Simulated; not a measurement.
# Simulated STM of V(110)-(2x2)-F, top site, part 2 of 2

Wanted: filled- and empty-state images of V(110)-(2x2)-F, top site.

Plane-wave DFT, PBE, built-in PAW (the session's first sound run).

So far. Step 2 (Relaxation): The work function of the upper face is 5.37 eV.

## 3. Images and spectra (continued)

Band density in the ca plane at fractional y = 0.250, with atoms of V and F within 0.2 Å of it.

Values in units of 1e-1 Å⁻³, 8 rows by 16 columns, each cell a mean:
```
 1.0  0.8  1.6  1.7  1.0  1.0  1.5  1.5  0.2  0.0  0.0  0.0  0.0  0.0  0.0  0.0
 0.7  0.8  7.3  5.9  0.8  0.9  7.2  6.5  0.2  0.0  0.0  0.0  0.0  0.0  0.0  0.0
 0.8  0.8  5.2  4.3  0.9  0.9  5.2  4.7  0.2  0.0  0.0  0.0  0.0  0.0  0.0  0.0
 1.1  0.8  1.1  1.3  1.0  1.0  1.0  1.2  0.2  0.0  0.0  0.0  0.0  0.0  0.0  0.0
 1.0  0.8  1.6  1.6  1.0  0.8  0.9  2.6  0.2  0.1  0.0  0.0  0.0  0.0  0.0  0.0
 0.7  0.8  7.0  5.6  0.9  0.7  1.4 10.0  0.5  0.8  0.0  0.0  0.0  0.0  0.0  0.0
 0.8  0.8  5.0  4.1  0.9  0.7  1.3  7.6  0.4  0.6  0.0  0.0  0.0  0.0  0.0  0.0
 1.1  0.8  1.2  1.3  1.0  0.9  0.9  1.7  0.2  0.0  0.0  0.0  0.0  0.0  0.0  0.0
```
Columns run along c (16.0 Å, from fractional 0.31 to 0.94 of the cell), rows up along a (5.2 Å). Atoms in or near the plane, at fractional coordinates: V at (0.42, 0.25), V at (0.42, 0.75), V at (0.59, 0.25), V at (0.57, 0.75), F at (0.66, 0.25).

By hand: a state at energy E under a flat barrier decays with κ = 0.512 √(barrier in eV) Å⁻¹. For the window at +0.05 V the mean barrier is 5.37 − (+0.03) = 5.35 eV, so κ = 1.18 Å⁻¹ for states at the zone centre; the fit gives 1.29 Å⁻¹. It is larger, as for states with momentum along the surface, which decay faster.

Over the biases and setpoints the corrugation runs from 0.037 to 0.35 Å.

## 4. A changed input

A run with a changed input: it repeats the earlier run that gave the images with kpoints.mp_grid.grid from [12, 12, 1] to [3, 3, 1]; its output block differs too.

input.yaml reads:

```yaml
crystal:
  lattice:
    - [5.2307934389, 0.0, 0.0]
    - [1.743597813, 4.9316393488, 0.0]
    - [0.0, 0.0, 25.5479756333]
  atoms:
    - { symbol: V, position: [0.0, 0.0, 0.3327073785] }
    - { symbol: V, position: [0.0, 0.5, 0.3327073785] }
    - { symbol: V, position: [0.5, 0.0, 0.3327073785] }
    - { symbol: V, position: [0.5, 0.5, 0.3327073785] }
    - { symbol: V, position: [0.25, 0.25, 0.416293746] }
    - { symbol: V, position: [0.25, 0.75, 0.416293746] }
    - { symbol: V, position: [0.75, 0.25, 0.416293746] }
    - { symbol: V, position: [0.75, 0.75, 0.416293746] }
    - { symbol: V, position: [0.002393387, 0.002393387, 0.497977278] }
    - { symbol: V, position: [-0.0045031431, 0.5045031431, 0.4988419313] }
    - { symbol: V, position: [0.5045031431, -0.0045031431, 0.4988419313] }
    - { symbol: V, position: [0.497606613, 0.497606613, 0.497977278] }
    - { symbol: V, position: [0.25, 0.25, 0.5888357044] }
    - { symbol: V, position: [0.25, 0.75, 0.573136908] }
    - { symbol: V, position: [0.75, 0.25, 0.573136908] }
    - { symbol: V, position: [0.75, 0.75, 0.5728886548] }
    - { symbol: F, position: [0.25, 0.25, 0.6582551248] }
kpoints:
  mp_grid: { grid: [3, 3, 1] }
hamiltonian:
  xc: pbe
scf:
  occupations: { method: fermi_dirac, width: 0.05 }
  convergence: { dr2_threshold: 1.0e-09 }
  n_extra_bands: 33
efield:
  axis: 3
  dipole_correction: true
  ramp_position: 0.97
  ramp_width: 0.06
output:
  band_densities: [{ e_range: [-0.4, 0] }, { e_range: [0, 0.4] }]
  write_potential: true
  write_density: true
  volumetric_format: npy
basis:
  ecutwfc: "600 eV"
```

On the command line:

```console
$ dft run input.yaml --threads 4 --pin off --max-ram 6144MiB --backend cpu --events-out ev --progress --plain --runs-dir out
```

It took 19 s on 4 threads of Intel Xeon 6975P-C (Granite Rapids), shared host; peak memory 2.9 GiB; 65 s of CPU time.

```csv
quantity,this run,earlier run,difference
"work function, upper face (eV)",5.385,5.375,0.010
"work function, lower face (eV)",4.811,4.823,-0.012
dipole along the normal (e·Å),-0.08190,-0.07867,-0.0032
decay constant at -0.4 V (Å⁻¹),1.268,1.283,-0.015
"corrugation at -0.4 V, setpoint from 3.5 Å (Å)",0.1483,0.1109,0.037
decay constant at +0.4 V (Å⁻¹),1.277,1.247,0.030
"corrugation at +0.4 V, setpoint from 3.5 Å (Å)",0.3100,0.1622,0.15
```

What moves beyond 0.01 in its unit (for the dipole 0.5 % and 5e-5 e·Å, for corrugations under 0.1 Å a tenth of their size): corrugation at +0.4 V, setpoint from 3.5 Å (+0.148 Å), dipole along the normal (-0.00323 e·Å), corrugation at -0.4 V, setpoint from 3.5 Å (+0.0374 Å), decay constant at +0.4 V (+0.0301 Å⁻¹) and decay constant at -0.4 V (-0.0146 Å⁻¹), among others.

The change shows in the results, which are not taken further.

## 5. A changed input: efield.amplitude = 0.1

Another changed input: it repeats the earlier run that gave the images with efield.amplitude to 0.1; its output block differs too.

Edit input.yaml of step 4 so:

```diff
@@ -24,3 +24,3 @@
 kpoints:
-  mp_grid: { grid: [3, 3, 1] }
+  mp_grid: { grid: [12, 12, 1] }
 hamiltonian:
@@ -36,2 +36,3 @@
   ramp_width: 0.06
+  amplitude: 0.1
 output:
```

Run time: 4.7 min. Hardware: 4 threads; peak memory 5.4 GiB; 19 min of CPU time.

This step gave:

```yaml
energy_at_zero_smearing: -47400.3255 eV
dipole_along_the_normal: 0.06709 e·Å
decay_constant_at_minus_0p4_v: 1.332 Å⁻¹
decay_constant_at_plus_0p4_v: 1.297 Å⁻¹
```

Tip height over the top atom over a1 and a2. Constant current at the density 1.674e-07 e/Å^3, sample bias -0.4 V.

Ten even steps from '0' (3.45 Å) to '9' (3.56 Å):
```
21000123455566667766542
32100012345566778877654
43210012345667888888765
54211011245677899999876
64321111235678899999876
65421111235678999999887
65432111234678999999887
65432101124567899999876
65432100113457889988876
65432100012346778887766
55543210001234567777666
55554321000123456666655
56665532100012344555555
56677654210001123334445
45778876421000112222334
45688987642100011111223
24678998753210001111112
13468999865321111110001
01356888875432222111000
00235678776543333221100
00023466766554444432210
00001345566555555544321
10000124455556666665432
```
Columns: a1 from 0 to 0.978; rows upwards: a2 from 0 to 0.978.

Tip height over the top atom over a1 and a2. Constant current at the density 2.432e-07 e/Å^3, sample bias +0.4 V.

Ten even steps from '_' (3.45 Å) to '@' (3.62 Å):
```
::::::::::--------::::..............::::::::::
::::::............................::::::::::::
::::............................::::::::--::::
::......______________..........::::::::::::::
::....______________........::::::::::::::::::
....________________......::::::::::::::::::..
....______________......::::::::::::::::::....
..________________....::::::::::::::::........
....____________......::::::--::::::::........
....................::::::::::::::::..........
....::::::::::::::::::::::::::::::............
::::--========----::::::::::::::..............
::--==++++**++++==----::::::..........__....::
--==++**######**++==--::::........______....::
--++**##%%%%%%%%##++==--::....__________....--
==++##%%@@@@@@%%%%**++--::..____________....--
==++##%%@@@@@@@@%%##++==::..____________....--
--++**%%@@@@@@@@%%##**==::..____________....--
--==**##%%@@@@@@%%##++==::..____________....::
--==++**##%%%%%%##**++==::..__________......::
::--==++****####**++==--::..________......::::
::::--====++++++++==--::......__........::::::
::::::------====----::::............::::::::::
```
Columns: a1 from 0 to 0.978; rows upwards: a2 from 0 to 0.978.

```csv
quantity,this run,earlier run,difference
dipole along the normal (e·Å),0.06709,-0.07867,0.15
decay constant at -0.4 V (Å⁻¹),1.332,1.283,0.049
"corrugation at -0.4 V, setpoint from 3.5 Å (Å)",0.1093,0.1109,-0.0015
decay constant at +0.4 V (Å⁻¹),1.297,1.247,0.051
"corrugation at +0.4 V, setpoint from 3.5 Å (Å)",0.1691,0.1622,0.0070
```

The applied field differs between the two, so the dipoles differ in any case.

Besides the dipole, what moves beyond 0.01 in its unit (for the dipole 0.5 % and 5e-5 e·Å, for corrugations under 0.1 Å a tenth of their size): decay constant at +0.4 V (+0.0506 Å⁻¹) and decay constant at -0.4 V (+0.0488 Å⁻¹).

## 6. What came out

| Property | Result |
| --- | --- |
| work function | 5.37 eV |
| filled states, sample bias -0.05 V, setpoint the mean density at 3.5 Å | corrugation 0.35 Å, highest over F |
| filled states, sample bias -0.4 V, setpoint the mean density at 3.5 Å | corrugation 0.11 Å, highest over V |
| filled states, sample bias -1.2 V, setpoint the mean density at 3.5 Å | corrugation 0.15 Å, highest over V |
| empty states, sample bias +0.05 V, setpoint the mean density at 3.5 Å | corrugation 0.16 Å, highest over F |
| empty states, sample bias +0.4 V, setpoint the mean density at 3.5 Å | corrugation 0.16 Å, highest over F |
| empty states, sample bias +1.2 V, setpoint the mean density at 3.5 Å | corrugation 0.037 Å, highest over F |

What this shows: The bright spots lie over F or, by bias and height, over V in the filled states and over F in the empty states, with corrugations from 0.037 to 0.35 Å. Between 3 and 5 Å the density falls as exp(−2κz) with κ from 1.15 to 1.31 Å⁻¹, so the current drops by a factor of 10.0 to 14 per ångström. Windows of 0.1 eV or less hold few states of the mesh, so their images are sensitive to sampling. The Tersoff-Hamann model takes an s-wave tip and leaves out forces between tip and sample. The in-plane cell was held at the value typed in, not relaxed. The main runs have no spin polarisation; a magnetic state could lie lower and would change these results.

[Logs are printed without paths, hosts, clocks, repeated set-up lines and the standing remarks that a program may print on its own settings, such as how far it seeks lower states.]

[Hosts, paths, dates, database ids (printed as entryN), source tags and the programs' standing remarks are cut or masked in the printed files.]
